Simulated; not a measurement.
**Si(111) with SH on 25 % of the top atoms and H on the rest: bands and core levels**

What would XPS and angle-resolved spectra of Si(111) with SH on 25 % of the top atoms and H on the rest look like?

Program: an electronic-structure code. Level of theory: DFT, PBE, plane-wave PAW, default files, scalar-relativistic. Results are calculated unless marked as measured.

**1. Starting point**

The cell holds 33 atoms: 8 H, 1 S and 24 Si. Cell: a = 7.679 Å, b = 7.679 Å, c = 24.924 Å, α = 90.0°, β = 90.0°, γ = 60.0°. It derives from Si. How the cell was made: terminated face; group: SH; share of top atoms: 0.25; rest: H; oxygen in back bonds: 0; lower face: H. Regions: ad, 5 atoms (1 S and 4 H); L1, 4 atoms (4 Si); L2, 4 atoms (4 Si); L3, 4 atoms (4 Si); mid, 4 atoms (4 Si); rest, 12 atoms (8 Si and 4 H). Vacuum lies along c.

**2. Layer-resolved bands, DOS and potential**

The main run: bands along the zone's path, each state's share in the top and middle regions, the DOS and the planar potential. The cell holds 4 small cells, so the bands are unfolded.

File input.yaml:

```yaml
crystal:
  lattice:
    - [7.6791796437, 0.0, 0.0]
    - [3.8395898218, 6.6503646517, 0.0]
    - [0.0, 0.0, 24.9237769138]
  atoms:
    - { symbol: H, position: [0.0956122668, 0.0805666008, 0.7195201482] }
    - { symbol: S, position: [-0.0110328617, -0.0138218861, 0.7106181256] }
    - { symbol: H, position: [0.4981359011, -0.0007147418, 0.68385164] }
    - { symbol: H, position: [8.31145e-05, 0.4972048309, 0.6839400735] }
    - { symbol: H, position: [0.5006421452, 0.4993038126, 0.6843541607] }
    - { symbol: Si, position: [-0.0001151228, -0.0011492423, 0.6235454204] }
    - { symbol: Si, position: [0.4990146397, -0.0007001337, 0.6234836913] }
    - { symbol: Si, position: [6.39153e-05, 0.4982907335, 0.6235838894] }
    - { symbol: Si, position: [0.5000064597, 0.4988151454, 0.624111804] }
    - { symbol: Si, position: [0.8323535422, 0.3328174016, 0.5924008609] }
    - { symbol: Si, position: [0.3333842228, 0.3328108902, 0.592629762] }
    - { symbol: Si, position: [0.8327960192, 0.8319427422, 0.5926428092] }
    - { symbol: Si, position: [0.3337360022, 0.8312212659, 0.5923772401] }
    - { symbol: Si, position: [0.8333779679, 0.3335119632, 0.4976034913] }
    - { symbol: Si, position: [0.3334110359, 0.3331237953, 0.4978189595] }
    - { symbol: Si, position: [0.8335942813, 0.833672536, 0.4977217857] }
    - { symbol: Si, position: [0.3332950546, 0.833428532, 0.497570559] }
    - { symbol: Si, position: [0.166660905, 0.1667792191, 0.4655834401] }
    - { symbol: Si, position: [0.6665861283, 0.1669879435, 0.4656196673] }
    - { symbol: Si, position: [0.1669494441, 0.6664142687, 0.4656348585] }
    - { symbol: Si, position: [0.6668125861, 0.6668849806, 0.4655774166] }
    - { symbol: Si, position: [0.166666667, 0.166666667, 0.370880907] }
    - { symbol: Si, position: [0.666666667, 0.166666667, 0.370880907] }
    - { symbol: Si, position: [0.166666667, 0.666666667, 0.370880907] }
    - { symbol: Si, position: [0.666666667, 0.666666667, 0.370880907] }
    - { symbol: Si, position: [0.0, 0.0, 0.339434911] }
    - { symbol: Si, position: [0.5, 0.0, 0.339434911] }
    - { symbol: Si, position: [0.0, 0.5, 0.339434911] }
    - { symbol: Si, position: [0.5, 0.5, 0.339434911] }
    - { symbol: H, position: [0.0, 0.0, 0.280856309] }
    - { symbol: H, position: [0.5, 0.0, 0.280856309] }
    - { symbol: H, position: [0.0, 0.5, 0.280856309] }
    - { symbol: H, position: [0.5, 0.5, 0.280856309] }
kpoints:
  mp_grid: { grid: [3, 3, 1] }
scf:
  occupations: { method: fermi_dirac, width: 0.02 }
  n_extra_bands: 37
hamiltonian:
  xc: pbe
  pseudopotentials: { kind: paw }
output:
  forces: true
  write_potential: true
  volumetric_format: []
  dos:
    projected:
      site_lists:
        adsorbate: [1, 0, 2, 3, 4]
        layer_1: [5, 6, 7, 8]
        layer_2: [9, 10, 11, 12]
        layer_3: [13, 14, 15, 16]
        middle: [17, 18, 19, 20]
        other_layers: [21, 22, 23, 24, 25, 26, 27, 28, 29, 30, 31, 32]
    de: 0.05
    e_range: [-30, 12]
    method: { smearing: { sigma: 0.12, scheme: gaussian } }
  eigenstates:
    kpoints:
      - [0.33333333, -0.33333333, 0.0]
      - [0.25, -0.375, 0.0]
      - [0.16666667, -0.41666667, 0.0]
      - [0.08333333, -0.45833333, 0.0]
      - [0.0, 0.5, 0.0]
      - [-0.08333333, 0.45833333, 0.0]
      # [... 29 more points ...]
      - [0.25, 0.5, 0.0]
      - [0.29166667, -0.41666667, 0.0]
    e_range: [-8.0, 6.0]
    unfold:
      supercell_matrix: [[2, 0, 0], [0, 2, 0], [0, 0, 1]]
      layers:
        axis: 3
        edges: [0.120367, 0.393358, 0.393458, 0.608275, 0.608375, 0.880007]
efield:
  axis: 3
  dipole_correction: true
```

The run is started by

```
dft run input.yaml --threads 4 --pin off --max-ram 11264MiB --backend cpu --events-out ev --progress --plain --runs-dir out
```

Numbers of over 12 decimals in the logs are rounded to 6 here.

Log:

```text
scf.n_extra_bands = 37 over 55 filled bands (N_el = 110.0): the run solves 92 bands
Engine: dft, aarch64-unknown-linux-gnu
Pseudopotentials: kind: paw
Pseudopotential: H, paw, valence charge 1, recommended cutoff 420 eV (normal), H.paw
Pseudopotential: S, paw, valence charge 6, recommended cutoff 420 eV (normal), S.paw
Pseudopotential: Si, paw, valence charge 4, recommended cutoff 420 eV (normal), Si.paw
Functional definition: PBE
  parameter kappa = 0.804
  parameter beta = 0.066725
  exchange = pbe_x(kappa = kappa, mu = beta*pi^2/3)
  correlation = pbe_c(beta = beta)
Crystal: 33 atoms, lattice volume = 1272.841 Å³
Basis set: ecut = 420 eV, 24809 PW (Γ), exchange–correlation on 108×108×360 points (8 copies of the dense FFT grid, shifted against one another)
Bands: 92, of which v1, the nominal top of the filled ones, is band 55 counted from 1 (54 counted from 0)
Symmetry: 1 space group operations
Space group: P1 (ITA 1), of the structure as read, at distance tolerance 1.1e-4 Å
k-points: 5 of 9 (time reversal used)
Non-local potential: H, projectors of the file, l = 0: 2, l = 1: 1
Non-local potential: S, projectors of the file, l = 0: 2, l = 1: 2, l = 2: 2
Non-local potential: Si, projectors of the file, l = 0: 2, l = 1: 2, l = 2: 2
PAW form: soft (Blöchl's): semilocal exchange-correlation on the pseudo side does not see the compensation charge
PAW one-centre angular grid: H, 110 points (default); XC on 64 Gauss nodes
PAW one-centre angular grid: S, 110 points (default); XC on 64 Gauss nodes
PAW one-centre angular grid: Si, 110 points (default); XC on 64 Gauss nodes
Initial density: superposition of atomic densities (neutral atoms: chi_scale 0, normalization atom), corrected by the library's trained network
Initial wavefunctions: pseudopotential atomic-orbital guess
Functional: x = pbe(κ = 0.804, μ = 0.219515), c = pbe(β = 0.066725)
SCF iter   1: F=—  HF=-16288.281544 eV  |F-HF|=—  |Δ(HF+E_count)|=         —  Δρ=1.98e-3  dr2=5.30e-1  ethr=1.77e-3  p=-0.093 e·Å  D=-1.32e-2 V/Å  ΔV_dip=0.33 eV  dr2_dipole=2.25e-3  V_vac-E_F(+/−)=4.04/3.71 eV  ⟨swp⟩=8.6  Hψ=2764  notcnv=0  defer=21
efield: sawtooth ramp at fractional position 0.9502 (placed from the atoms, in the widest stretch of the axis that holds none; the zero of the levels goes with the place), width 0.1000; the density the first Hamiltonian is built on has a dipole p = -0.093 e·Å; the dipole correction subtracts the counter field D = -1.32e-2 V/Å, which shifts the + side's vacuum level by +0.33 eV against the − side's; the planar-averaged density in the ramp window peaks in size at 2.5e-6 e/Å³
preconditioner: auto → Resta (q_TF=auto, 1.814 Å⁻¹)  ε∞=2.6  [insulator: Δε(μ)=1.125 eV  Ē_g=8.573 eV  σ=0.020 eV  W_gap=1.00  n_scr=134 (ndim 8)  ℏωp=10.9 eV  f_vac=0.505  D(μ)=0.00/eV (n_scr^D=0)  ε∞_Penn≈2.6  vacuum switching on, ρ_ref=5.3e-3 e/Å³]
SCF iter   2: F=—  HF=-16288.208173 eV  |F-HF|=—  |Δ(HF+E_count)|=   7.34e-2  Δρ=1.00e-3  dr2=6.34e-2  ethr=4.82e-4  p=-0.062 e·Å  D=-8.88e-3 V/Å  ΔV_dip=0.22 eV  dr2_dipole=1.40e-3  V_vac-E_F(+/−)=4.41/4.19 eV  ⟨swp⟩=2.8  Hψ=595  notcnv=0  defer=157
SCF iter   3: F=—  HF=-16288.200187 eV  |F-HF|=—  |Δ(HF+E_count)|=   7.99e-3  Δρ=3.91e-4  dr2=2.88e-3  ethr=5.76e-5  p=-0.080 e·Å  D=-1.14e-2 V/Å  ΔV_dip=0.28 eV  dr2_dipole=1.77e-4  V_vac-E_F(+/−)=4.36/4.07 eV  ⟨swp⟩=2.8  Hψ=490  notcnv=0  defer=157
SCF iter   4: F=—  HF=-16288.201876 eV  |F-HF|=—  |Δ(HF+E_count)|=   1.69e-3  Δρ=1.62e-4  dr2=2.81e-3  ethr=2.61e-6  p=-0.060 e·Å  D=-8.57e-3 V/Å  ΔV_dip=0.21 eV  dr2_dipole=1.24e-3  V_vac-E_F(+/−)=4.34/4.13 eV  ⟨swp⟩=2.0  Hψ=523  notcnv=0  defer=157
SCF iter   5: F=—  HF=-16288.201753 eV  |F-HF|=—  |Δ(HF+E_count)|=   1.22e-4  Δρ=5.25e-5  dr2=8.43e-5  ethr=2.56e-6  p=-0.074 e·Å  D=-1.06e-2 V/Å  ΔV_dip=0.26 eV  dr2_dipole=2.22e-5  V_vac-E_F(+/−)=4.38/4.12 eV  ⟨swp⟩=2.0  Hψ=394  notcnv=0  defer=157
SCF iter   6: F=—  HF=-16288.201787 eV  |F-HF|=—  |Δ(HF+E_count)|=   3.39e-5  Δρ=2.24e-5  dr2=7.18e-6  ethr=7.66e-8  p=-0.072 e·Å  D=-1.03e-2 V/Å  ΔV_dip=0.26 eV  dr2_dipole=3.20e-9  V_vac-E_F(+/−)=4.38/4.12 eV  ⟨swp⟩=2.0  Hψ=719  notcnv=0  defer=157
SCF iter   7: F=—  HF=-16288.201795 eV  |F-HF|=—  |Δ(HF+E_count)|=   7.57e-6  Δρ=6.68e-6  dr2=1.77e-6  ethr=6.53e-9  p=-0.072 e·Å  D=-1.03e-2 V/Å  ΔV_dip=0.26 eV  dr2_dipole=7.34e-8  V_vac-E_F(+/−)=4.38/4.12 eV  ⟨swp⟩=2.0  Hψ=578  notcnv=0  defer=157
SCF iter   8: F=—  HF=-16288.201795 eV  |F-HF|=—  |Δ(HF+E_count)|=   1.31e-8  Δρ=2.15e-6  dr2=1.05e-7  ethr=1.61e-9  p=-0.072 e·Å  D=-1.02e-2 V/Å  ΔV_dip=0.25 eV  dr2_dipole=1.68e-9  V_vac-E_F(+/−)=4.38/4.12 eV  ⟨swp⟩=2.0  Hψ=578  notcnv=0  defer=157
SCF iter   9: F=-16288.201795 eV  HF=-16288.201795 eV  |F-HF|=3.60e-9  |Δ(HF+E_count)|=   2.77e-8  Δρ=6.88e-7  dr2=7.94e-9  ethr=9.09e-11  p=-0.072 e·Å  D=-1.02e-2 V/Å  ΔV_dip=0.25 eV  dr2_dipole=5.57e-10  V_vac-E_F(+/−)=4.38/4.12 eV  ⟨swp⟩=21.8  Hψ=4664  notcnv=0
SCF 1 converged in 9 iterations: F = -16288.201795 eV  dr2 = 7.94e-9
  greatest PAW one-centre occupation: 0.862 electrons in one spin orbital (limit 2), on the S atom at site 1 (counted from 0), in its partial waves of l = 0
NSCF: frozen V_eff on 37 k-points
efield: sawtooth ramp at fractional position 0.9502 (kept from the solve that this one continues, or follows in the run), width 0.1000; the density the first Hamiltonian is built on has a dipole p = -0.072 e·Å; the dipole correction subtracts the counter field D = -1.02e-2 V/Å, which shifts the + side's vacuum level by +0.25 eV against the − side's; the planar-averaged density in the ramp window peaks in size at 1.3e-6 e/Å³
WARN: The output density's exchange-correlation potential varies sharply where the density is thin. Do not read a vacuum level from v_tot or v_xc, or from such a field of the output density. On a cell that repeats whose density bears no net charge and no dipole along the vacuum's axis use v_es (v_loc + v_h of the components); under efield.dipole_correction with no amplitude use v_es + v_field, which holds any externa [...]
SCF converged after 9 iterations
Free energy (F): -16288.201795 eV
Harris-Foulkes:  -16288.201795 eV  (|F-HF|=3.60e-9)
Internal energy: -16288.201795 eV  (E = F + TS)
E sigma→0 (E₀):  -16288.201795 eV
Fermi energy:    0.151250 eV
Dipole field:    D = -0.010213 V/Å  (p = -0.071839 e·Å, saw-weighted, corrected)
Work function:   Φ+ = 4.3782 eV   Φ− = 4.1236 eV
Levels:          The Fermi level and band energies are counted from a zero that moves with the ramp; work functions are not
--- Per-component energies (eV) ---
  E_band       = -596.519256
  E_kinetic    = 1182.526682
  E_local      = -29661.938474  (includes V_loc(G=0)·N_el)
  E_nonlocal   = 665.141018
  E_hartree    = 14293.221195
  E_xc         = -1490.548760
  E_vxc        = -1297.617338  (∫ρ·V_xc dr)
  E_paw        = -12912.739478  (= ΣΔE_a)
  E_vpaw       = -70.904058  (= ΣTr[D̂ρ^β])
  E_aug_tail   = -0.009776  (compensation charges beyond the density's cutoff)
  E_efield     = 0.000367  (sawtooth field / dipole correction)
  E_vefield    = -0.158415  (∫n·V_field dr)
  E_ewald      = 11636.145432
  E_smearing   = -0.000000  (= −TS)
  E_closure    = -0.000000  (closes the sum)
  Σ components = -16288.201795   (vs F -16288.201795, Δ=0.00e0)
--- Forces (eV/Å), atoms counted from 1 ---
  atom   1  H     -0.00144187     0.00180360    -0.00123378
  atom   2  S      0.00090449     0.00198640    -0.00681078
  atom   3  H      0.00158078    -0.00125615     0.00107796
  atom   4  H     -0.00032677     0.00496455    -0.00137534
  atom   5  H     -0.00052767     0.00182524    -0.00532560
  atom   6  Si     0.00309859    -0.00344078     0.00063685
  atom   7  Si    -0.00425084     0.00372429     0.00006260
  atom   8  Si     0.00146009    -0.00407664    -0.00149012
  atom   9  Si    -0.00278438     0.00243537    -0.00763172
  atom  10  Si     0.00206420    -0.00197887     0.00652297
  atom  11  Si    -0.00240958    -0.00595354    -0.00145169
  atom  12  Si     0.00074930     0.00567399     0.00904794
  atom  13  Si     0.00057433     0.00827360     0.00541165
  atom  14  Si    -0.00189649    -0.00471572    -0.00201065
  atom  15  Si     0.00273908     0.00777900     0.00215204
  atom  16  Si    -0.00562577    -0.00985651     0.00134681
  atom  17  Si     0.00377893    -0.00851958     0.00029633
  atom  18  Si    -0.00005880    -0.00208307     0.00635377
  atom  19  Si    -0.00046091    -0.00091428    -0.00054634
  atom  20  Si    -0.00017930    -0.00035696    -0.00508505
  atom  21  Si    -0.00011716     0.00623032     0.00288688
  atom  22  Si     0.00245215     0.00106950    -0.07747203
  atom  23  Si    -0.00349761    -0.00472171    -0.07154777
  atom  24  Si    -0.00641359    -0.00286006    -0.06813242
  atom  25  Si     0.01020438     0.00461923    -0.08054837
  atom  26  Si     0.00050144     0.00035095     0.85394606
  atom  27  Si     0.00024939    -0.00231721     0.84698862
  atom  28  Si    -0.00112154     0.00199238     0.84586476
  atom  29  Si    -0.00031828     0.00044317     0.85503791
  atom  30  H     -0.00006017    -0.00022011    -0.77635084
  atom  31  H     -0.00034281     0.00110173    -0.77716601
  atom  32  H      0.00043886    -0.00127104    -0.77734275
  atom  33  H      0.00100921     0.00025382    -0.77613385
  max |Σ_I F_I| component: 2.83e-5 eV/Å
--- Band table (eV; the first three rows and the last of 5) ---
  k-point 0: bands = [... 51 lower, -0.8607, -0.8263, -0.4151, -0.3974, 0.7104, 0.7174, 0.7180, 1.1876, ... 33 higher]
  k-point 1: bands = [... 51 lower, -1.5961, -1.4315, -1.3374, -0.8082, 0.8568, 1.4519, 1.5460, 1.6228, ... 33 higher]
  k-point 2: bands = [... 51 lower, -1.6061, -1.4288, -1.3319, -0.8069, 0.8583, 1.4542, 1.5427, 1.6224, ... 33 higher]
  k-point 4: bands = [... 51 lower, -1.7863, -1.6215, -1.5731, -1.4768, 1.8644, 2.1079, 2.1465, 2.1714, ... 33 higher]
```

Run time: 5.3 min. Hardware: 4 threads of Arm Neoverse V1, shared host; peak memory 4.7 GiB.

This step gave:

```
free energy                                                         : -16288.2018 eV
Fermi energy                                                        : 0.1512 eV
symmetry operations                                                 : 1
gap on the k-mesh                                                   : 1.108 eV
zero of energy                                                      : valence-band maximum
share of occupied states in no projected shell                      : 0.0118 of the occupied states in the window
ionisation potential, upper face                                    : 4.927 eV
upper vacuum level less the lowest empty level (Kohn–Sham affinity) : 3.819 eV
ionisation potential, lower face                                    : 4.672 eV
```

A(k,E), total over k along the path and E. Zero: valence-band maximum.

Ten even steps from '_' (0.10 eV⁻¹) to '@' (6.38 eV⁻¹), each cell a mean:
```
--::--====++++++++**----::::--++##==----::::........::------
::::--==**##****====**++====**##**==------------::::--==--::
____..::--==++++****##%%@@@@%%++------::::::::::--==--::..__
....::......::--++++****++**++==--::::::..........--++--::..
==------------------============--::::----::....::--::::--==
........____________..::--::....::::::::--======----::......
__________________________________....::::::::::::..________
__________________________________________......____________
______________________..::::..______________________________
__________________..--++++++==::....________________________
____________..::--==++**++**++==--::::::......______________
______....::::====++++==::--++++++====------::::::....______
..::::....::==------::______..------------======----::::::..
----::--==++==----::__________..--::::::::::::------::::----
::::--====--::--::....______....::--::::::::::::::--==--::::
========------::::................::::::::::::::::::--======
====----::..::..__________________....::::::::::::::::----==
....____......______________________....________________....
______......................................________________
____..............________________............______________
::::::::..................................::::::::::--::::::
............__________________________......................
```
Columns: k along the path (Å⁻¹) from 0 to 2.58; rows upwards: E (eV) from -7.15 to 4.90.

A(k,E), top over k along the path and E. Zero: valence-band maximum.

Ten even steps from '0' (0.03 eV⁻¹) to '9' (1.29 eV⁻¹), each cell a mean:
```
433456566754444675443222223444
444566665576667875444333334543
111234566779998644322333344211
112111234555555432221111134221
433232223344334332222211231234
111000000012321122223344321111
000000000000000000111122100000
000000000000000000000000000000
000000000001211000000000000000
000000000134553210000000000000
000001123345445432221111000000
111222244543334444443333321111
122212333321111332233444333221
332344433210000132222222332233
333443232111111123222222334333
455544322222222222333344444554
443322210000000001222222222334
111111111110000111121110011111
111122222222222222222211111111
111223221111111111222210011111
222221111111111111112222222222
111111000000000000011111111111
```
Columns: k along the path (Å⁻¹) from 0 to 2.58; rows upwards: E (eV) from -7.15 to 4.90.

A(k,E), middle over k along the path and E. Zero: valence-band maximum.

Ten even steps from '0' (0.05 eV⁻¹) to '9' (2.86 eV⁻¹), each cell a mean:
```
223555444521112462222111101332
222468764354235654333333323322
001234666778998643322222343300
122222345677776532221111136421
554444444455455433333211232245
111110000012431123223444442211
000000000000100001222333310000
000000000000000000001111000000
000000000012321000000000000000
000000000245654321000000000000
000000123467776533221111000000
000122245665346664443333311000
222212444430002334444444443322
433455433300000232233344433334
223443232100000123222233344322
233333322111111122221111223333
443221210000000001211111112344
110012100000000000120000000011
000121100000000001112000000000
001211100000000000011210000000
332111111111111111111233333333
211111000000000000012122111122
```
Columns: k along the path (Å⁻¹) from 0 to 2.58; rows upwards: E (eV) from -7.15 to 4.90.

A(k,E), bottom over k along the path and E. Zero: valence-band maximum.

Ten even steps from '_' (0.02 eV⁻¹) to '@' (2.17 eV⁻¹), each cell a mean:
```
--::::====++++++++**--::::::::++##==----::..........::------
::::----++**++++====##++==++##%%**==::::--::::::::::--==::::
____....::--==++++****%%@@@@##==::::::..::::::::------..____
..............--==++++==========--................----::....
--::::::::::::::::::--==--====----::::::::......::::....::--
______________________..::::......::::::----====--::....____
____________________________________........::::..__________
____________________________________________________________
______________________..::::..______________________________
__________________..--++**++--::..__________________________
______________..--==++++====++==--::::....__________________
________......--======::..::--==--------::::::::....________
............----::--..______..::::::::::----------::::......
......::--==--::--..__________..::::............::::::......
::::--====::::--::______________..--::............::----::::
++++++==------......................----::::::::::::--==++++
====----::....______________________..::::::------------====
..________..__________________________..__________________..
________..................................__________________
______............________________..........________________
::::......................................::::::::::::::::::
............____________________________....................
```
Columns: k along the path (Å⁻¹) from 0 to 2.58; rows upwards: E (eV) from -7.15 to 4.90.

[end of part 1 of 3]

[Logs are printed without paths, hosts, clocks, repeated set-up lines and the standing remarks that a program may print on its own settings, such as how far it seeks lower states.]

[Hosts, paths, dates, database ids (printed as entryN), source tags and the programs' standing remarks are cut or masked in the printed files.]

[Maps of the electrostatic potential energy from the program leave out the sawtooth potential of an applied field or a dipole correction, so their vacuum need not be flat; work functions include it.]
